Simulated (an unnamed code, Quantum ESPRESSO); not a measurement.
Computed results, one entry a study.

```
Evanescent states of KCl, rock salt type, lattice constant set to 6.252 Å
1.0
     4.42083    0.00000    0.00000
     0.00000    4.42083    0.00000
     0.00000    0.00000    6.25200
K Cl
2 2
Direct
  0.00000 0.00000 0.00000
  0.50000 0.50000 0.50000
  0.50000 0.50000 0.00000
  0.00000 0.00000 0.50000
# method: plane-wave DFT, PBE, GBRV ultrasoft pseudopotentials (and 2 further levels or steps)
# program: Quantum ESPRESSO 7.5 and the unnamed code
# settings of one run: cutoff 40 Ry, fixed occupations, nbnd 20, SCF threshold 1.00e-9 Ry, gbrv-pbe-1.5 potentials, 6×6×4 k-mesh
# notes: The structure was built from a prototype and need not be the compound’s stable phase. A semilocal gap is too small, often by a third to a half and by more in narrow-gap crystals, so real barriers decay faster.
# gap on the SCF mesh: 5.26 eV
# smallest κ at mid-gap among the four k points, at the zone centre: 0.382 Å⁻¹
# peak of the smallest κ in the stop band at the zone centre: 0.383 Å⁻¹
# peak of the smallest κ in the stop band at (1/2, 1/2): 0.506 Å⁻¹
# peak of the smallest κ in the stop band at (1/4, 0): 0.453 Å⁻¹
# energy of the peak at the zone centre, over the highest filled level: 2.30 eV
# peak at the zone centre by the unnamed code: 0.383 Å⁻¹
```

Wall times in the study that this comes from, which may hold more runs than are used here (PBE, KCl, 4 atoms), on shared hosts:

| program | run | k-mesh | cutoff | hardware | runs | wall time |
| --- | --- | --- | --- | --- | --- | --- |
| unnamed code | SCF and transmission | 6×6×4 | 420 eV | 2 threads of AMD EPYC 7R43 (Zen 3) | 1 | 38 s |

Each time is that of one step. Some steps read the files of earlier runs, which need not all be listed here.

[Logs are printed without paths, hosts, clocks, repeated set-up lines and the standing remarks that a program may print on its own settings, such as how far it seeks lower states.]

[Hosts, paths, dates, database ids (printed as entryN), source tags and the programs' standing remarks are cut or masked in the printed files.]

[Maps of the electrostatic potential energy from the unnamed code leave out the sawtooth potential of an applied field or a dipole correction, so their vacuum need not be flat; planar profiles and work functions include it.]
